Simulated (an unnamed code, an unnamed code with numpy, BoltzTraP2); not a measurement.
# Carriers in Ca2TeSe (invented, alpha-NaFeO2 type), part 2 of 3

Aim: where do the bands of Ca2TeSe (invented, alpha-NaFeO2 type) have their extrema, how heavy are electrons and holes, and what Seebeck coefficient follows?

unnamed code; DFT PBEsol, scalar-relativistic, plane waves, PAW.

So far, gap on the ground-state mesh (eV): step 2 (a first look on a coarse mesh) 1.69; step 3 (relaxing cell and atoms) 1.37; step 4 (relaxing cell and atoms, k-mesh 9×9×9, smearing width 0.02 eV) 1.39. The relaxed cell has a = 4.293, c = 21.131 Å (conventional setting).

### 5. Tight relaxation

The runs that follow take small differences, which need a base closer to rest than an ordinary relaxation gives.

The input, input.yaml:

```yaml
crystal:
  lattice:
    - [2.146510929, 1.2392884985, 7.0436782766]
    - [-2.146510929, 1.2392884985, 7.0436782766]
    - [0.0, -2.4785774896, 7.0436781899]
  atoms:
    - { symbol: Se, position: [1.0, 0.0, 0.0] }
    - { symbol: Te, position: [0.5, 0.5, 0.5] }
    - { symbol: Ca, position: [0.2555378585, 0.2555378585, 0.2555378585] }
    - { symbol: Ca, position: [0.7444621415, 0.7444621415, 0.7444621415] }
kpoints:
  mp_grid: { grid: [9, 9, 9] }
hamiltonian:
  xc: pbesol
scf:
  occupations: { method: fixed }
output:
  forces: true
  stress: true
  eigenvalues: true
relax:
  adjacent_minimum: "off"
  f_tol: 0.001
  max_steps: 60
  cell: { stress_tol: 0.01 }
```

On the command line:

```
$ dft run input.yaml --threads 2 --pin off --max-ram 5120MiB --backend cpu --events-out ev --progress --plain --runs-dir out
```

Numbers of over 12 decimals in the logs are rounded to 6 here.

The program printed:

```text
[...]
Crystal: 4 atoms, lattice volume = 112.423 Å³
Basis set: ecut = 420 eV, 2171 PW (Γ), FFT grids on a1−a3, a2−a3, a3, exchange–correlation on 60×60×100 points (8 copies of the dense FFT grid, shifted against one another)
Bands: 32, of which v1, the nominal top of the filled ones, is band 26 counted from 1 (25 counted from 0)
Symmetry: 12 space group operations
[...]
--- Relaxed structure (3 steps of the walk, 2 accepted, 1 SCFs on fresh bases) ---
[...]
cell:  # Å, volume = 112.3998 Å³
    - [2.146360, 1.239201, 7.043194]
    - [-2.146360, 1.239201, 7.043194]
    - [0, -2.478403, 7.043194]
  atoms:
    - { symbol: Se, position: [1.0, 0.0, 0.0] }
    - { symbol: Te, position: [0.5, 0.5, 0.5] }
    - { symbol: Ca, position: [0.255527, 0.255527, 0.255527] }
    - { symbol: Ca, position: [0.744473, 0.744473, 0.744473] }
[key lines of the parts left out:]
SCF converged after 5 iterations
Free energy (F): -15920.536234 eV
Fermi energy:    7.617134 eV
P = ⅓ Tr σ = -0.0000 GPa (-0.000 kbar)
```

Wall time 21 s (2 threads of Intel Xeon Platinum 8488C (Sapphire Rapids), shared host); peak memory 0.63 GiB; 40 s of CPU time.

Little changed from the start: no atom moved by 0.005 Å and no cell edge by 0.1 %.

This step gave:

* pressure: -2.84e-5 GPa
* volume per atom: 28.10 Å³
* direct gap on the ground-state mesh: 2.326 eV

### 6. Band mesh and path

A mesh of 18×18×18 points at fixed density shows where the extrema lie and feeds the interpolation.

The input, input.yaml:

```yaml
crystal:
  lattice:
    - [2.1463601032, 1.2392014191, 7.0431941635]
    - [-2.1463601032, 1.2392014191, 7.0431941635]
    - [0.0, -2.4784033309, 7.0431940768]
  atoms:
    - { symbol: Se, position: [1.0, 0.0, 0.0] }
    - { symbol: Te, position: [0.5, 0.5, 0.5] }
    - { symbol: Ca, position: [0.2555272463, 0.2555272463, 0.2555272463] }
    - { symbol: Ca, position: [0.7444727537, 0.7444727537, 0.7444727537] }
kpoints:
  mp_grid: { grid: [9, 9, 9] }
  band_path:
    path:
      - [[0.0, 0.0, 0.0], [0.5, 0.5, 0.5], [0.81269601, 0.18730399, 0.5]]
      - [[0.5, -0.18730399, 0.18730399], [0.5, 0.0, 0.0], [0.0, 0.0, 0.0], [0.34365199, -0.34365199, 0.0]]
      - [[0.65634801, 0.0, 0.34365199], [0.5, 0.0, 0.5], [0.0, 0.0, 0.0]]
    npoints: 8
hamiltonian:
  xc: pbesol
scf:
  occupations: { method: gaussian, width: 0.01 }
  n_extra_bands: 10
output:
  eigenvalues: true
  boltztrap: { nscf_kmesh: [18, 18, 18] }
checkpoint:
  read: start.run
  write: ck
  compress: false
  write_wavefunctions: false
  write_every: 100000
```

The program printed:

```text
Warning: checkpoint.read: basis.xc_grid differs: saved 2, current 1 (points along each axis for each point of the dense box; where the key is left out runs that use forces, runs that use the stress, dielectric runs by a finite field, finite-displacement phonons, runs of phonons.displacement_patterns under a GGA or a meta-GGA, phonons by method: dfpt, dielectric runs by the response, runs on support functions, runs on [...]
[...]
Crystal: 4 atoms, lattice volume = 112.400 Å³
Basis set: ecut = 420 eV, 2171 PW (Γ), FFT grids on a1−a3, a2−a3, a3
Bands: 36, of which v1, the nominal top of the filled ones, is band 26 counted from 1 (25 counted from 0)
Symmetry: 12 space group operations
[...]
k-points: 85 of 729
[...]
SCF iter   3: F=-15920.536235 eV  HF=-15920.536235 eV  |F-HF|=4.00e-11  |Δ(HF+E_count)|=  3.09e-11  Δρ=1.87e-7  dr2=4.93e-11  ethr=1.00e-12  ⟨swp⟩=1.0  Hψ=6460  notcnv=0
SCF 1 converged in 3 iterations: F = -15920.536235 eV  dr2 = 4.93e-11
[...]
NSCF: frozen V_eff on 59 k-points
[...]
SCF converged after 3 iterations
Free energy (F): -15920.536235 eV
[...]
Internal energy: -15920.536235 eV  (E = F + TS)
E sigma→0 (E₀):  -15920.536235 eV
Fermi energy:    8.312400 eV
[...]
--- Band table (eV; the first three rows and the last of 85) ---
  k-point 0: bands = [... 22 lower, 5.9276, 7.3297, 7.6171, 7.6171, 10.2638, 10.6194, 10.6194, 10.6471, ... 6 higher]
  k-point 1: bands = [... 22 lower, 5.9164, 6.9472, 7.1702, 7.4475, 10.5077, 10.5787, 10.8926, 10.9557, ... 6 higher]
  k-point 2: bands = [... 22 lower, 5.8834, 5.9465, 6.7531, 7.1117, 10.2869, 11.0359, 11.3786, 11.3843, ... 6 higher]
  k-point 84: bands = [... 22 lower, 6.0620, 6.1555, 6.8910, 7.1384, 10.3786, 10.8097, 11.1752, 11.4616, ... 6 higher]
```

The job ended after 26 s (2 threads; peak memory 1.2 GiB; 52 s of CPU time).

The electronic bands at the labelled points (eV, zero at the Fermi level of the run; v1 is the highest filled band, c1 the lowest empty one):

```
     point     v4     v3     v2     v1    c1    c2    c3    c4
         Γ  -2.38  -0.98  -0.69  -0.69  1.95  2.31  2.31  2.33
   halfway  -2.31  -1.81  -0.90  -0.90  2.23  2.50  2.50  2.52
         T  -2.21  -2.21  -1.11  -1.11  2.22  2.47  2.85  2.85
   halfway  -2.51  -2.06  -2.03  -1.62  1.83  2.04  3.26  3.46
        H2  -3.17  -2.83  -2.32  -2.15  2.36  2.56  3.63  3.70
jump to H0  -3.17  -2.83  -2.32  -2.15  2.36  2.56  3.63  3.70
   halfway  -2.93  -2.91  -2.38  -2.17  2.49  2.99  3.40  3.42
         L  -2.86  -2.54  -2.51  -1.67  1.82  2.20  4.10  4.18
   halfway  -2.59  -2.44  -1.67  -1.28  1.93  2.79  3.06  3.19
         Γ  -2.38  -0.98  -0.69  -0.69  1.95  2.31  2.31  2.33
   halfway  -2.77  -2.62  -1.87  -1.65  2.64  2.77  2.96  3.22
        S0  -3.27  -2.83  -2.36  -2.15  2.33  3.01  3.10  3.93
jump to S2  -3.27  -2.83  -2.36  -2.15  2.33  3.01  3.10  3.93
   halfway  -2.87  -2.28  -2.20  -2.02  1.25  3.01  3.64  3.87
         F  -2.52  -2.27  -1.95  -1.65  0.66  2.90  3.39  3.61
   halfway  -2.55  -2.40  -1.69  -1.35  1.91  2.42  3.01  3.01
         Γ  -2.38  -0.98  -0.69  -0.69  1.95  2.31  2.31  2.33
```

On this path the gap is indirect, 1.35 eV, with the valence top at Γ and the conduction bottom at F. The least direct gap is 2.31 eV.

### 7. Curvature at the band edges

Central differences along 13 directions give the curvature at each extremum. Two step lengths are used, which the caption names.

input.yaml, the sections that differ from step 6:

```yaml
kpoints:
  mp_grid: { grid: [9, 9, 9] }
output:
  eigenvalues: true
  eigenstates:
    kpoints:
      - [0.0, -0.5, -0.5]
      - [0.002732831, -0.502732831, -0.5]
      - [0.0015778, -0.4984222, -0.503155601]
      - [0.008967673, -0.491032327, -0.491032327]
      - [0.003048076, -0.50081673, -0.502231347]
      - [0.00081673, -0.503048076, -0.497768653]
      - [0.008273506, -0.4955913, -0.493658897]
      - [-0.0044087, -0.508273506, -0.506341103]
      [... 98 more points cut here ...]
# crystal, hamiltonian, scf, checkpoint: as in step 6
```

The program printed:

```text
[...]
Crystal: 4 atoms, lattice volume = 112.400 Å³
Basis set: ecut = 420 eV, 2171 PW (Γ), FFT grids on a1−a3, a2−a3, a3
Bands: 36, of which v1, the nominal top of the filled ones, is band 26 counted from 1 (25 counted from 0)
Symmetry: 12 space group operations
[...]
k-points: 85 of 729
[...]
SCF iter   3: F=-15920.536235 eV  HF=-15920.536235 eV  |F-HF|=4.00e-11  |Δ(HF+E_count)|=  3.09e-11  Δρ=1.87e-7  dr2=4.93e-11  ethr=1.00e-12  ⟨swp⟩=1.0  Hψ=6460  notcnv=0
SCF 1 converged in 3 iterations: F = -15920.536235 eV  dr2 = 4.93e-11
[...]
SCF converged after 3 iterations
Free energy (F): -15920.536235 eV
[...]
Internal energy: -15920.536235 eV  (E = F + TS)
E sigma→0 (E₀):  -15920.536235 eV
Fermi energy:    8.312400 eV
[...]
--- Band table (eV; the first three rows and the last of 85) ---
  k-point 0: bands = [... 22 lower, 5.9276, 7.3297, 7.6171, 7.6171, 10.2638, 10.6194, 10.6194, 10.6471, ... 6 higher]
  k-point 1: bands = [... 22 lower, 5.9164, 6.9472, 7.1702, 7.4475, 10.5077, 10.5787, 10.8926, 10.9557, ... 6 higher]
  k-point 2: bands = [... 22 lower, 5.8834, 5.9465, 6.7531, 7.1117, 10.2869, 11.0359, 11.3786, 11.3843, ... 6 higher]
  k-point 84: bands = [... 22 lower, 6.0620, 6.1555, 6.8910, 7.1384, 10.3786, 10.8097, 11.1752, 11.4616, ... 6 higher]
```

The job ended after 8.6 s (2 threads; peak memory 0.59 GiB).

This step gave:

* gap: 1.355 eV
* least direct gap at the extrema: 2.307 eV

Principal masses from central differences at 0.008 and 0.03 1/Å; none where several bands meet, where no mass tensor could be fitted or where the gap at the point is too small for a parabola. Band extrema:

```csv
band,point,k1,k2,k3,valleys in the zone,degeneracy,E - E_VBM (eV),direct gap there (eV),m1 (m_e),m2 (m_e),m3 (m_e),DOS mass of one valley (m_e),conductivity mass (m_e),non-parabolicity (1/eV)
conduction,F,0,-0.5,-0.5,3,1,1.355,2.307,0.25,0.263,1.41,0.453,0.352,-
valence,Γ,0,0,0,1,2,0,2.647,-,-,-,-,-,-
```

Cartesian directions of the cell. Directional masses, by row:

```csv
band,point,branch from the edge,offset from the edge (eV),m along 100 (m_e),m along 010 (m_e),m along 001 (m_e),m along 110 (m_e),m along 101 (m_e),m along 011 (m_e),m along 111 (m_e)
conduction,F,1,0,0.434,0.291,0.36,0.529,0.784,0.421,1.17
valence,Γ,1,0,0.69,0.691,0.738,0.69,0.719,0.639,0.766
valence,Γ,2,0,0.165,0.165,0.738,0.165,0.269,0.282,0.217
```

The band alignment (eV, zero at the valence-band maximum):

```
              energy (eV)
conduction F         1.35
   valence Γ         0.00
   valence Γ         0.00
```

The refined gap is 1.355 eV, 36 meV under the value on the ground-state mesh, which misses an extremum. Spin–orbit coupling is left out, and with these heavy atoms it can move the edges and change the masses.

### 8. Transport from the interpolated bands

The bands are interpolated by star functions and summed on a fine mesh. With rigid bands and one relaxation time τ, the Seebeck coefficient is free of τ and the conductivities scale with it.

This step: DFT PBEsol, scalar-relativistic, plane waves, PAW (unnamed code with numpy post-processing).

Numbers from this step:

```yaml
hole_density_of_states_mass_at_300_k: 0.863 m_e, all valleys
electron_density_of_states_mass_at_300_k: 0.967 m_e, all valleys; rough where light
gap_used: 1.355 eV
```

Rigid bands, constant relaxation time; rows that the mesh does not resolve are left out; y agrees with x. Transport, by row, the first 40 of 48 rows:

| T (K) | doping (cm^-3, + holes) | mu - E_VBM (eV) | S x (uV/K) | S z (uV/K) | sigma/tau x (1/(Ω m s)) | sigma/tau z (1/(Ω m s)) | kappa_e/tau x (W/(m K s)) | kappa_e/tau z (W/(m K s)) | S² sigma/tau x (W/(m K² s)) | S² sigma/tau z (W/(m K² s)) | R_H, B along z (cm³/C) | Lorenz number (1e-8 V²/K²) | conductivity mass (m_e) | minority/majority carriers | mean S with tau ~ 1/DOS (uV/K) |
| --- | --- | --- | --- | --- | --- | --- | --- | --- | --- | --- | --- | --- | --- | --- | --- |
| 300 | -1.00e21 | 1.706 | -29.9 | -29.9 | 6.51e19 | 6.33e19 | 4.67e14 | 4.55e14 | 5.81e10 | 5.66e10 | -0.00534 | 2.39 | 0.437 | 4.50e-31 | -15.6 |
| 300 | -3.00e20 | 1.517 | -63.5 | -63.6 | 2.15e19 | 2.10e19 | 1.47e14 | 1.43e14 | 8.64e10 | 8.46e10 | -0.0178 | 2.28 | 0.397 | 2.20e-27 | -39.4 |
| 300 | -1.00e20 | 1.428 | -116.9 | -117.9 | 7.54e18 | 7.31e18 | 4.76e13 | 4.60e13 | 1.03e11 | 1.02e11 | -0.0532 | 2.1 | 0.378 | 2.00e-25 | -81.9 |
| 300 | -3.00e19 | 1.373 | -199.4 | -201 | 2.34e18 | 2.25e18 | 1.36e13 | 1.31e13 | 9.29e10 | 9.07e10 | -0.177 | 1.94 | 0.367 | 5.90e-24 | -157 |
| 300 | -1.00e19 | 1.337 | -287.2 | -288.8 | 7.88e17 | 7.55e17 | 4.43e12 | 4.27e12 | 6.50e10 | 6.30e10 | -0.529 | 1.88 | 0.363 | 7.10e-23 | -242 |
| 300 | -3.00e18 | 1.303 | -388.4 | -390.1 | 2.38e17 | 2.27e17 | 1.31e12 | 1.27e12 | 3.58e10 | 3.46e10 | -1.76 | 1.85 | 0.361 | 8.80e-22 | -342.2 |
| 300 | -1.00e18 | 1.274 | -482.4 | -484 | 7.93e16 | 7.58e16 | 4.37e11 | 4.21e11 | 1.84e10 | 1.78e10 | -5.28 | 1.84 | 0.361 | 8.10e-21 | -435.8 |
| 300 | -1.00e17 | 1.214 | -680.5 | -682.1 | 7.93e15 | 7.59e15 | 4.36e10 | 4.20e10 | 3.67e9 | 3.53e9 | -52.8 | 1.84 | 0.36 | 8.20e-19 | -633.8 |
| 300 | 1.00e17 | 0.1371 | 671.7 | 669.9 | 5.98e15 | 3.31e15 | 3.31e10 | 1.80e10 | 2.70e9 | 1.49e9 | 96.7 | 1.84 | 0.553 | 8.20e-19 | 616.8 |
| 300 | 1.00e18 | 0.0772 | 473.6 | 471.9 | 5.98e16 | 3.31e16 | 3.31e11 | 1.81e11 | 1.34e10 | 7.37e9 | 9.66 | 1.84 | 0.554 | 8.10e-21 | 419 |
| 300 | 3.00e18 | 0.0479 | 379.9 | 378.1 | 1.79e17 | 9.91e16 | 9.97e11 | 5.43e11 | 2.58e10 | 1.42e10 | 3.22 | 1.85 | 0.555 | 8.70e-22 | 325.6 |
| 300 | 1.00e19 | 0.0138 | 279.2 | 277.4 | 5.93e17 | 3.28e17 | 3.35e12 | 1.82e12 | 4.62e10 | 2.52e10 | 0.959 | 1.88 | 0.558 | 7.00e-23 | 226.3 |
| 300 | 3.00e19 | -0.0228 | 192.7 | 190.9 | 1.75e18 | 9.63e17 | 1.02e13 | 5.55e12 | 6.49e10 | 3.51e10 | 0.315 | 1.94 | 0.568 | 5.70e-24 | 143 |
| 300 | 1.00e20 | -0.0795 | 112.6 | 110.5 | 5.53e18 | 3.02e18 | 3.48e13 | 1.88e13 | 7.01e10 | 3.69e10 | 0.091 | 2.09 | 0.6 | 1.90e-25 | 69.8 |
| 300 | 3.00e20 | -0.1651 | 62.2 | 60 | 1.48e19 | 7.87e18 | 1.01e14 | 5.37e13 | 5.72e10 | 2.84e10 | 0.0285 | 2.28 | 0.677 | 2.30e-27 | 26.8 |
| 300 | 1.00e21 | -0.3192 | 36.3 | 36.6 | 3.84e19 | 2.02e19 | 2.82e14 | 1.43e14 | 5.07e10 | 2.71e10 | 0.00749 | 2.43 | 0.871 | 1.80e-30 | 1 |
| 600 | -1.00e21 | 1.699 | -58.8 | -59 | 6.43e19 | 6.26e19 | 8.76e14 | 8.57e14 | 2.22e11 | 2.18e11 | -0.00535 | 2.28 | 0.442 | 3.40e-16 | -32.2 |
| 600 | -3.00e20 | 1.503 | -116.8 | -116.9 | 2.10e19 | 2.05e19 | 2.63e14 | 2.56e14 | 2.87e11 | 2.80e11 | -0.0178 | 2.08 | 0.405 | 5.00e-14 | -79.5 |
| 600 | -1.00e20 | 1.4 | -191.1 | -191.7 | 7.28e18 | 7.08e18 | 8.51e13 | 8.25e13 | 2.66e11 | 2.60e11 | -0.0533 | 1.94 | 0.39 | 1.10e-12 | -146.5 |
| 600 | -3.00e19 | 1.32 | -286.1 | -287.1 | 2.22e18 | 2.16e18 | 2.50e13 | 2.42e13 | 1.82e11 | 1.78e11 | -0.178 | 1.87 | 0.384 | 1.70e-11 | -238 |
| 600 | -1.00e19 | 1.258 | -378.2 | -379.2 | 7.46e17 | 7.22e17 | 8.28e12 | 8.01e12 | 1.07e11 | 1.04e11 | -0.533 | 1.85 | 0.382 | 1.70e-10 | -328.9 |
| 600 | -3.00e18 | 1.194 | -480.9 | -482 | 2.24e17 | 2.17e17 | 2.48e12 | 2.40e12 | 5.19e10 | 5.04e10 | -1.78 | 1.84 | 0.381 | 2.00e-9 | -431.2 |
| 600 | -1.00e18 | 1.137 | -575.3 | -576.4 | 7.48e16 | 7.24e16 | 8.25e11 | 7.98e11 | 2.48e10 | 2.41e10 | -5.33 | 1.84 | 0.381 | 1.80e-8 | -525.5 |
| 600 | -1.00e17 | 1.018 | -773.6 | -774.7 | 7.48e15 | 7.24e15 | 8.26e10 | 7.98e10 | 4.48e9 | 4.35e9 | -53.3 | 1.84 | 0.381 | 1.80e-6 | -723.7 |
| 600 | 1.00e17 | 0.3333 | 769.8 | 766.3 | 5.35e15 | 2.90e15 | 5.98e10 | 3.12e10 | 3.17e9 | 1.71e9 | 92.2 | 1.85 | 0.621 | 1.80e-6 | 706.6 |
| 600 | 1.00e18 | 0.214 | 571.5 | 568 | 5.35e16 | 2.90e16 | 5.98e11 | 3.12e11 | 1.75e10 | 9.37e9 | 9.22 | 1.85 | 0.621 | 1.80e-8 | 508.4 |
| 600 | 3.00e18 | 0.1566 | 477.2 | 473.7 | 1.60e17 | 8.70e16 | 1.79e12 | 9.35e11 | 3.65e10 | 1.95e10 | 3.07 | 1.85 | 0.622 | 2.00e-9 | 414.2 |
| 600 | 1.00e19 | 0.0926 | 374.6 | 371.1 | 5.32e17 | 2.88e17 | 5.99e12 | 3.12e12 | 7.47e10 | 3.97e10 | 0.919 | 1.86 | 0.625 | 1.70e-10 | 311.8 |
| 600 | 3.00e19 | 0.0307 | 283.2 | 279.6 | 1.58e18 | 8.54e17 | 1.80e13 | 9.36e12 | 1.27e11 | 6.67e10 | 0.304 | 1.89 | 0.632 | 1.70e-11 | 221.1 |
| 600 | 1.00e20 | -0.0482 | 189.9 | 186.2 | 5.06e18 | 2.72e18 | 6.03e13 | 3.11e13 | 1.83e11 | 9.43e10 | 0.0893 | 1.97 | 0.658 | 1.10e-12 | 129.4 |
| 600 | 3.00e20 | -0.1456 | 120 | 115.8 | 1.38e19 | 7.32e18 | 1.79e14 | 9.02e13 | 2.00e11 | 9.82e10 | 0.0284 | 2.13 | 0.724 | 5.70e-14 | 60.6 |
| 600 | 1.00e21 | -0.3038 | 73.1 | 63.2 | 3.74e19 | 1.90e19 | 5.30e14 | 2.38e14 | 2.00e11 | 7.59e10 | 0.00763 | 2.31 | 0.902 | 8.00e-16 | 12.3 |
| 900 | -1.00e21 | 1.687 | -85.9 | -86.2 | 6.31e19 | 6.15e19 | 1.23e15 | 1.20e15 | 4.66e11 | 4.57e11 | -0.00536 | 2.16 | 0.45 | 4.70e-11 | -49.9 |
| 900 | -3.00e20 | 1.478 | -157.9 | -158.1 | 2.05e19 | 2.00e19 | 3.63e14 | 3.54e14 | 5.11e11 | 4.99e11 | -0.0179 | 1.97 | 0.416 | 2.30e-9 | -113.7 |
| 900 | -1.00e20 | 1.355 | -240.4 | -240.8 | 7.03e18 | 6.85e18 | 1.19e14 | 1.16e14 | 4.06e11 | 3.97e11 | -0.0535 | 1.88 | 0.404 | 3.30e-8 | -191.6 |
| 900 | -3.00e19 | 1.248 | -339.3 | -339.8 | 2.14e18 | 2.08e18 | 3.54e13 | 3.43e13 | 2.46e11 | 2.40e11 | -0.178 | 1.84 | 0.399 | 4.40e-7 | -288.4 |
| 900 | -1.00e19 | 1.159 | -432.5 | -433.1 | 7.15e17 | 6.94e17 | 1.18e13 | 1.14e13 | 1.34e11 | 1.30e11 | -0.535 | 1.83 | 0.398 | 4.20e-6 | -381 |
| 900 | -3.00e18 | 1.064 | -535.7 | -536.3 | 2.15e17 | 2.09e17 | 3.54e12 | 3.43e12 | 6.16e10 | 6.00e10 | -1.78 | 1.83 | 0.398 | 4.80e-5 | -484 |
| 900 | -1.00e18 | 0.9785 | -629.7 | -630.5 | 7.16e16 | 6.96e16 | 1.24e12 | 1.18e12 | 2.84e10 | 2.77e10 | -5.34 | 1.91 | 0.397 | 4.30e-4 | -578 |
| 900 | -1.00e17 | 0.8028 | -775.2 | -798.3 | 7.66e15 | 7.35e15 | 7.73e11 | 4.65e11 | 4.60e9 | 4.68e9 | -47.3 | 9.86 | - | 0.04 | -734.6 |

Mean of the diagonal. Table of Seebeck coefficient by p-type doping:

| p-type doping (cm^-3) | 300 K (μV/K) | 600 K (μV/K) | 900 K (μV/K) |
| --- | --- | --- | --- |
| 1.0e17 | 671 | 769 | 691 |
| 1.0e18 | 473 | 570 | 632 |
| 3.0e18 | 379 | 476 | 538 |
| 1.0e19 | 279 | 373 | 436 |
| 3.0e19 | 192 | 282 | 343 |
| 1.0e20 | 112 | 189 | 245 |
| 3.0e20 | 61.5 | 119 | 167 |
| 1.0e21 | 36.4 | 69.8 | 102 |

The density of states has structure finer than the step of the table below, so its rows give means over 0.2 eV, whole bins alone (the curve runs from -1.5 to 2.84 eV). Peaks (eV: height): -1.46: 6.75, -1.34: 5.56, -0.96: 4.33.

The density of states by energy, zero at the valence-band maximum; means over each step:

```csv
energy (eV),density of states (states/eV/cell)
-1.4,5.59
-1.2,3.83
-1.0,3.42
-0.8,2.32
-0.6,1.63
-0.4,1.07
-0.2,0.408
0.0,0.0680
0.2,0
0.4,0
0.6,0
0.8,0
1.0,0
1.2,0
1.4,0.137
1.6,0.406
1.8,0.616
2.0,0.846
2.2,1.08
2.4,1.44
2.6,1.72
```

Settings: bands on 18×18×18 points, 3242 star functions (5 a point), sums on 120×120×120; no shift of the gap.

The thermal density-of-states mass of electrons, 0.97 mₑ, agrees with 0.94 mₑ from the curvature and the valley count.

(Continued in part 3 of 3.)

[Launcher and loader lines and one remark on files are left out of these logs.]

[Logs are printed without paths, hosts, clocks, repeated set-up lines and the standing remarks that a program may print on its own settings, such as how far it seeks lower states.]

[Hosts, paths, dates, database ids (printed as entryN), source tags and the programs' standing remarks are cut or masked in the printed files.]
